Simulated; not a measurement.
# Sc2COF MXene monolayer in a perpendicular field

Wanted: the out-of-plane response of the Sc2COF MXene monolayer. A positive field points along +c.

Program: an electronic-structure code. Level of theory: plane-wave DFT, PBE-D3(BJ), built-in PAW. Results are calculated unless marked as measured.

Most raw output is cut from this account.

### Step 1. The starting structure

The cell holds 5 atoms: 1 F, 2 Sc, 1 C and 1 O. Its edges and angles: a = 3.226 Å, b = 3.226 Å, c = 40.368 Å, α = 90.0°, β = 90.0°, γ = 120.0°. Vacuum lies along c.

### Step 2. Relaxing the slab

The starting cell is a guess, so the in-plane lattice and the atoms are relaxed first, with the slab cut off from its images along the normal.

File input.yaml:

```yaml
crystal:
  lattice:
    - [3.22608, 0.0, 0.0]
    - [-1.61304, 2.7938672346, 0.0]
    - [0.0, 0.0, 40.3677128248]
  atoms:
    - { symbol: F, position: [0.3333333333, 0.6666666667, 0.442185072] }
    - { symbol: Sc, position: [0.6666666667, 0.3333333333, 0.4662129331], spin: 1.0 }
    - { symbol: C, position: [0.0, 0.0, 0.4977461841] }
    - { symbol: Sc, position: [0.3333333333, 0.6666666667, 0.529279435], spin: 1.0 }
    - { symbol: O, position: [0.6666666667, 0.3333333333, 0.557814928] }
  periodic: [true, true, false]
magnetization:
  spin_polarized: true
kpoints:
  mp_grid: { grid: [12, 12, 1] }
hamiltonian:
  xc: pbe
  dispersion: d3bj
scf:
  occupations: { method: fermi_dirac, width: 0.05 }
  convergence: { dr2_threshold: 1.0e-09 }
relax:
  f_tol: 0.004
  max_steps: 90
  cell: {}
output:
  write_potential: true
  write_density: true
  volumetric_format: npy
```

The run is started by

```console
$ dft run input.yaml --threads 2 --pin off --max-ram 3072MiB --backend cpu --events-out ev --progress --plain --runs-dir out
```

It took 2.6 min on 2 threads of Arm Neoverse V2, shared host; peak memory 0.74 GiB.

Step by step:

```csv
step,energy less that of the first step (eV),largest force component (eV/Å),volume (Å³)
1,0.0000,4.7063,363.84
2,-0.9330,2.2833,366.20
3,-1.1398,0.9645,358.37
4,-1.1821,0.2337,364.72
5,-1.1832,0.0922,366.79
6,-1.1845,0.0385,365.69
7,-1.1849,0.0089,365.26
8,-1.1848,0.0018,365.34
9*,-1.1856,0.0018,365.34
```

Relaxation steps marked * repeat the geometry before them on a plane-wave basis chosen anew for their cell, so energy and pressure can jump there.

The run keeps the 6 symmetry operations that it works with, so distortions that break them were not tested.

```csv
cell as run,before,after,change
a (Å),3.226,3.233,+0.2 %
b (Å),3.226,3.233,+0.2 %
```

The atoms that moved most (Å, along periodic axes as changes of fractional coordinates times the final cell, across vacuum about the mean position):

| atom | dx | dy | dz | length |
| --- | --- | --- | --- | --- |
| Sc4 | 0.000 | 0.000 | 0.351 | 0.351 |
| F1 | 0.000 | 0.000 | -0.219 | 0.219 |
| O5 | 0.000 | 0.000 | -0.059 | 0.059 |
| C3 | 0.000 | 0.000 | -0.051 | 0.051 |
| Sc2 | 0.000 | 0.000 | -0.021 | 0.021 |

The relaxed structure:

```xyz
5
Lattice="3.2327 0.0000 0.0000 -1.6163 2.7996 0.0000 0.0000 0.0000 40.3677" Properties=species:S:1:pos:R:3
F     0.0000    1.8664   17.6311
Sc    1.6163    0.9332   18.7991
C     0.0000    0.0000   20.0414
Sc    0.0000    1.8664   21.7164
O     1.6163    0.9332   22.4583
```

This step gave:

```
energy at zero smearing : -5904.4114 eV
total moment            : 0.8026 μB
site moments            : 0.009157, 0.08102, 0.4547, 0.004364, 0.03743 μB
```

Site moment by atom:

```
atom  site moment (μB)
  F1             0.009
 Sc2             0.081
  C3             0.455
 Sc4             0.004
  O5             0.037
```

The lattice constant a goes from 3.226 to 3.233 Å.

### Step 3. Atoms held, field 0

A sawtooth potential applies the field, turning back in the middle of the vacuum. With the dipole correction the typed value is the field outside the slab. The induced dipole is small, so the SCF threshold is tight.

The cell differs from the one that the last finished run ended in (c 40.368 → 22.827 Å).

File input.yaml:

```yaml
crystal:
  lattice:
    - [3.232684681, 0.0, 0.0]
    - [-1.6163423405, 2.7995870562, 0.0]
    - [0.0, 0.0, 22.8272084127]
  atoms:
    - { symbol: F, position: [0.3333333333, 0.6666666667, 0.3942663438], spin: 0.01 }
    - { symbol: Sc, position: [0.6666666667, 0.3333333333, 0.4454350061], spin: 0.08 }
    - { symbol: C, position: [0.0, 0.0, 0.4998552418], spin: 0.45 }
    - { symbol: Sc, position: [0.3333333333, 0.6666666667, 0.5732349649] }
    - { symbol: O, position: [0.6666666667, 0.3333333333, 0.6057336562], spin: 0.04 }
magnetization:
  spin_polarized: true
kpoints:
  mp_grid: { grid: [18, 18, 1] }
  band_path:
    path: [[0, 0, 0], [0.5, 0, 0], [0.33333333, 0.33333333, 0], [0, 0, 0]]
    npoints: 16
hamiltonian:
  xc: pbe
  dispersion: d3bj
scf:
  occupations: { method: fermi_dirac, width: 0.02585 }
  convergence: { dr2_threshold: 1.0e-10 }
efield:
  axis: 3
  dipole_correction: true
  ramp_position: 0.97
  ramp_width: 0.06
  amplitude: 0
output:
  dos: { projected: true, e_range: [-6, 5] }
  write_potential: true
  write_density: true
  volumetric_format: npy
  elf: true
```

Elapsed: 38 s, on 2 threads; peak memory 0.73 GiB.

Numbers from this step:

| Quantity | Value |
| --- | --- |
| energy at zero smearing | -5904.4135 eV |
| total moment | 0.8269 μB |
| site moments | 0.009475, 0.08386, 0.4689, 0.004491, 0.03750 μB |
| work function, upper face | 6.772 eV |
| work function, lower face | 5.214 eV |
| dipole along the normal | -0.07793 e·Å |
| step between the vacuum levels | 1.558 eV |

Running mean over a fixed 2.7 Å (it still follows the layers) of the planar mean; the ramp of the sawtooth is left out. Electron's electrostatic potential energy less the Fermi level against z:

z (Å), electron's electrostatic potential energy less the Fermi level (eV) and a bar from the least value:
```
      3.0       5.21 ###########################
      3.5       5.21 ###########################
      4.0       5.21 ###########################
      4.5       5.21 ###########################
      5.0       5.21 ###########################
      5.5       5.21 ###########################
      6.0       5.21 ###########################
      6.5       5.19 ###########################
      7.0       5.05 ##########################
      7.5       4.01 ########################
      8.0       2.03 ####################
      8.5      -0.38 ###############
      9.0      -3.60 ########
      9.5      -6.02 ###
     10.0      -7.55 
     10.5      -7.63 
     11.0      -6.54 ##
     11.5      -5.70 ####
     12.0      -5.87 ####
     12.5      -6.72 ##
     13.0      -6.17 ###
     13.5      -5.03 #####
     14.0      -3.30 #########
     14.5      -0.15 ################
     15.0       3.30 #######################
     15.5       5.76 ############################
     16.0       6.61 ##############################
     16.5       6.74 ##############################
     17.0       6.77 ##############################
     17.5       6.77 ##############################
     18.0       6.77 ##############################
     18.5       6.77 ##############################
     19.0       6.77 ##############################
     19.5       6.77 ##############################
```

The density of states has structure finer than the step of the table below, so its rows give means over 0.25 eV, whole bins alone (the curve runs from -6 to 1.99 eV). Peaks (eV: height): total -5.530: 27.1, -3.080: 5.84, -2.530: 17.3, -0.950: 5.56, -0.710: 7.53; up -5.590: 16.6, -5.530: 20.0, -3.080: 3.75, -2.530: 14.0, -2.140: 4.52, -0.950: 5.09, -0.430: 3.76; down -5.560: 16.0, -5.480: 18.3, -2.990: 3.76, -2.030: 5.77, -0.710: 5.24.

Table of density of states by energy, zero at the Fermi level; means over each step; values in states/eV a cell:

```
energy (eV)    total      up     down
      -5.75     3.13    1.64     1.49
      -5.50     13.6    6.10     7.52
      -5.25        0       0        0
      -5.00        0       0        0
      -4.75        0       0        0
      -4.50        0       0        0
      -4.25        0       0        0
      -4.00        0       0        0
      -3.75        0       0        0
      -3.50    0.559   0.550  0.00833
      -3.25     2.72    1.50     1.23
      -3.00     4.09    1.84     2.25
      -2.75     3.32    2.22     1.10
      -2.50     5.96    3.38     2.58
      -2.25     5.12    2.52     2.60
      -2.00     2.82   0.904     1.92
      -1.75     1.60    1.60        0
      -1.50     2.05   0.708     1.34
      -1.25     1.39   0.351     1.03
      -1.00     2.54    2.04    0.502
      -0.75     4.41    2.11     2.30
      -0.50     3.76    2.71     1.05
      -0.25     2.39    1.19     1.21
       0.00     1.86   0.608     1.25
       0.25     1.69  0.0524     1.63
       0.50    0.908       0    0.908
       0.75    0.525       0    0.525
       1.00  0.00302       0  0.00302
       1.25        0       0        0
```

Projected DOS per atom over height of the atomic layer and energy from the Fermi level. Layers: F Sc C Sc O from below.

Ten even steps from '_' (0.0 states/eV) to '@' (9.0 states/eV), each cell a mean:
```
__________
__________
__________
__________
__________
____..____
____::____
____::____
__________
__________
__________
________--
______..--
________::
________..
__________
__________
__________
__________
__________
@@________
--________
```
Columns: height of the atomic layer (Å) from 9 to 13.8 (not evenly spaced); rows upwards: energy from the Fermi level (eV) from -5.96 to 1.96.

Projected DOS per atom, spin up over height of the atomic layer and energy from the Fermi level. Layers: F Sc C Sc O from below.

Ten even steps from '0' (0.00 states/eV) to '9' (4.42 states/eV), each cell a mean:
```
00000
00000
00000
00000
00000
00000
00200
00201
00100
00000
00001
00003
00113
00002
00001
00000
00000
00000
00000
00000
90000
30000
```
Columns: height of the atomic layer (Å) from 9 to 13.8 (not evenly spaced); rows upwards: energy from the Fermi level (eV) from -5.96 to 1.96.

Projected DOS per atom, spin down over height of the atomic layer and energy from the Fermi level. Layers: F Sc C Sc O from below.

Ten even steps from '_' (0.0 states/eV) to '@' (4.6 states/eV), each cell a mean:
```
__________
__________
__________
__________
____..____
____..____
____..____
____::____
__________
____..____
__________
________==
________--
________::
________..
__________
__________
__________
__________
__________
@@________
::________
```
Columns: height of the atomic layer (Å) from 9 to 13.8 (not evenly spaced); rows upwards: energy from the Fermi level (eV) from -5.96 to 1.96.

Deep bands are left out, so band numbers here count from the lowest band kept and differ from the log's. The electronic bands at the labelled points (eV, zero at the Fermi level; # counts the bands kept):

```csv
point,up #6,up #7,up #8,up #9,down #7,down #8,down #9,down #10
Γ,-2.80,-0.96,0.16,0.16,-2.74,-0.76,0.86,0.86
halfway,-2.44,-1.43,-0.50,-0.22,-2.38,-0.93,-0.19,0.52
M,-2.12,-1.60,-0.95,-0.43,-2.07,-1.38,-0.72,0.33
halfway,-2.11,-1.89,-1.00,-0.64,-2.00,-1.52,-0.75,-0.04
K,-2.51,-1.88,-1.14,-0.80,-2.25,-1.57,-0.86,-0.31
halfway,-2.29,-1.56,-0.53,-0.47,-2.16,-1.06,-0.23,0.20
Γ,-2.80,-0.96,0.16,0.16,-2.74,-0.76,0.86,0.86
```

Spin density in the ca plane at fractional y = 0.333, with atoms of Sc and O within 0.2 Å of it.

Ten even steps from '0' (-0.001 e/Å³) to '9' (0.068 e/Å³), each cell a mean:
```
00000000000121344310000000000000000000000000
00000000000176321100013431000000000000000000
00000000000079400000016761000000000000000000
00000000000165321100002320000000000000000000
00000000000011345320000000000000000000000000
00000000000001368731000000000000000000000000
00000000000001369841000000000000000000000000
00000000000001368731000000000000000000000000
```
Columns run along c (16.0 Å, from fractional 0.24 to 0.94 of the cell), rows up along a (3.2 Å). Atoms in or near the plane, at fractional coordinates: Sc at (0.45, 0.67), O at (0.61, 0.67).

ELF of down spins in the ca plane at fractional y = 0.333, with atoms of Sc and O within 0.2 Å of it. It is the smooth field of the valence electrons, not physical close to the nuclei.

Ten even steps from '0' (0.00) to '9' (0.82), each cell a mean:
```
00000000000000011114652244102589863100000000
00000000000000000058676112127989984200000000
00000000000000000177258211138956985200000000
00000000000000000048786112126999974200000000
00000000000000012113542244102478752100000000
00000000000000135531114676212112210000000000
00000000000000246641137886213200000000000000
00000000000000135520013676211113310000000000
```
Columns run along c (16.0 Å, from fractional 0.12 to 0.82 of the cell), rows up along a (3.2 Å). Atoms in or near the plane, at fractional coordinates: Sc at (0.45, 0.67), O at (0.61, 0.67).

Valence density in the ca plane at fractional y = 0.333, with atoms of Sc and O within 0.2 Å of it. It is the smooth field of the valence electrons, not physical close to the nuclei.

Ten steps, logarithmic in the rise over the least value, from '0' (0.0 e/Å³) to '9' (7.2 e/Å³), each cell a mean:
```
00000000000000000001124665332222455421000000
00000000000000000000136998522123588741000000
00000000000000000000137999621123699852000000
00000000000000000000126898522123588741000000
00000000000000000001123564332222455421000000
00000000000000000001232223333323332210000000
00000000000000000012333223343334432100000000
00000000000000000001232223333323332210000000
```
Columns run along c (16.0 Å, from fractional 0.07 to 0.77 of the cell), rows up along a (3.2 Å). Atoms in or near the plane, at fractional coordinates: Sc at (0.45, 0.67), O at (0.61, 0.67).

The work function of the upper face is 6.77 eV.

### Step 4. Single point, field 0.1 V/Å

Changes to input.yaml since step 3:

```diff
@@ -29,5 +29,4 @@
   ramp_width: 0.06
-  amplitude: 0
+  amplitude: 0.1
 output:
-  dos: { projected: true, e_range: [-6, 5] }
   write_potential: true
@@ -35,2 +34 @@
   volumetric_format: npy
-  elf: true
```

Run time: 40 s. Hardware: 2 threads; peak memory 0.72 GiB; 78 s of CPU time.

The dipole is -0.0511 e·Å, 0.0268 e·Å from its value without field.

### Step 5. Single point, field -0.1 V/Å

Changes to input.yaml since step 4:

```diff
@@ -29,3 +29,3 @@
   ramp_width: 0.06
-  amplitude: 0.1
+  amplitude: -0.1
 output:
```

Run time: 37 s. Hardware: 2 threads; peak memory 0.73 GiB; 72 s of CPU time.

The dipole is -0.105 e·Å, -0.0268 e·Å from its value without field.

### Step 6. Response, atoms held

This step: plane-wave DFT, PBE-D3(BJ), built-in PAW; response to a field along the normal, atoms held.

The dipoles give the slope, and the difference of two potentials shows where the field is screened.

This step gave:

```
equivalent conductor thickness p/(ε₀AE) : 5.360 Å
distance between the outer atoms        : 4.827 Å
```

The dipole of the cell by applied field:

```csv
applied field (V/Å),dipole of the cell (e·Å)
-0.1000,-0.105
0.0000,-0.0779
0.1000,-0.0511
```

Total moment against applied field:

```
applied field (V/Å)  total moment (μB)
            -0.1000              0.819
             0.0000              0.827
             0.1000              0.834
```

Local field over the applied field, running mean. From the potentials at -0.1 and 0.1 V/Å; running mean over 2.5 Å. Local field over applied field against z:

z (Å), local field over applied field and a bar:
```
     4.14      1.000 ##############################
     4.57      1.000 ##############################
     4.99      1.000 ##############################
     5.28      0.999 ##############################
     5.71      0.998 ##############################
     6.13      0.993 ##############################
     6.56      0.980 #############################
     6.85      0.961 #############################
     7.28      0.905 ###########################
     7.70      0.816 ########################
     8.13      0.708 #####################
     8.42      0.631 ##################
     8.85      0.512 ##############
     9.27      0.384 ##########
     9.70      0.270 ######
     9.99      0.213 #####
    10.41      0.145 ##
    10.84      0.098 #
    11.27      0.075 
    11.56      0.073 
    11.98      0.081 
    12.41      0.096 #
    12.84      0.130 ##
    13.13      0.165 ###
    13.55      0.245 ######
    13.98      0.352 #########
    14.41      0.486 #############
    14.70      0.585 #################
    15.12      0.724 #####################
    15.55      0.846 #########################
    15.98      0.929 ############################
    16.26      0.961 #############################
    16.69      0.985 ##############################
    17.12      0.995 ##############################
    17.55      0.998 ##############################
    17.83      0.999 ##############################
    18.26      1.000 ##############################
    18.69      1.000 ##############################
```

The induced electron density oscillates, so the rows of the table below give means over windows of 0.5 Å about each position, cut where the curve ends. Its maxima inside the range that stand out by 2 % of the span (Å: e/Å³ per V/Å): 8.42: 0.00315, 9.13: 0.00172, 10.13: 0.00208, 11.41: 3.0e-4, 12.98: 0.00104, 13.84: -0.00106. Its minima: 8.85: 0.00109, 9.56: 2.1e-4, 11.13: -1.9e-4, 12.13: -0.00136, 13.55: -0.00170, 14.55: -0.00370.

Electrons, planar mean, per unit field. Table of induced electron density by z; means over each step:

```
z (Å)  induced electron density (e/Å³ per V/Å)
  4.5                                   4.8e-7
  5.0                                   1.6e-6
  5.5                                   5.7e-6
  6.0                                   2.0e-5
  6.5                                   7.3e-5
  7.0                                   2.5e-4
  7.5                                   8.1e-4
  8.0                                  0.00209
  8.5                                  0.00263
  9.0                                  0.00142
  9.5                                   5.7e-4
 10.0                                  0.00158
 10.5                                  0.00120
 11.0                                   7.6e-5
 11.5                                   1.4e-5
 12.0                                 -0.00110
 12.5                                  -3.4e-4
 13.0                                   7.4e-4
 13.5                                 -0.00113
 14.0                                 -0.00168
 14.5                                 -0.00345
 15.0                                 -0.00234
 15.5                                  -9.6e-4
 16.0                                  -3.4e-4
 16.5                                  -1.0e-4
 17.0                                  -3.0e-5
 17.5                                  -8.1e-6
 18.0                                  -2.2e-6
 18.5                                  -5.9e-7
```

By hand: between -0.1 and 0.1 V/Å the dipole changes by 0.05362 e·Å, a slope of 0.2681 e·Å²/V. A perfect conductor of thickness t has p = ε₀AEt, so t = 180.95 × 0.2681 / 9.050 = 5.36 Å (e/ε₀ = 180.95 V·Å, A in Å²).

The induced dipole is that of a conductor 5.36 Å thick.

### Step 7. Outcome

```
gap without field                          : none
work function, upper face                  : 6.77 eV
step between the vacuum levels             : 1.56 eV
equivalent conductor thickness, atoms held : 5.36 Å
```

The induced dipole equals that of a perfect conductor 5.36 Å thick, while the outer atoms lie 4.83 Å apart. The two faces differ: the vacuum level above lies 1.56 eV higher than the one below. There is no gap over 0.03 eV, with or without the field. For an open d or f shell that can be the fault of a semilocal functional without a Hubbard term. The magnetic order is the one reached from the typed start; other orders were not compared. The MXene's terminations sit over the metal atoms of its far layer; the site over carbon or nitrogen, which some compounds prefer, was not run.

[Logs are printed without paths, hosts, clocks, repeated set-up lines and the standing remarks that a program may print on its own settings, such as how far it seeks lower states.]

[Hosts, paths, dates, database ids (printed as entryN), source tags and the programs' standing remarks are cut or masked in the printed files.]

[Maps of the electrostatic potential energy from the program leave out the sawtooth potential of an applied field or a dipole correction, so their vacuum need not be flat; planar profiles and work functions include it.]
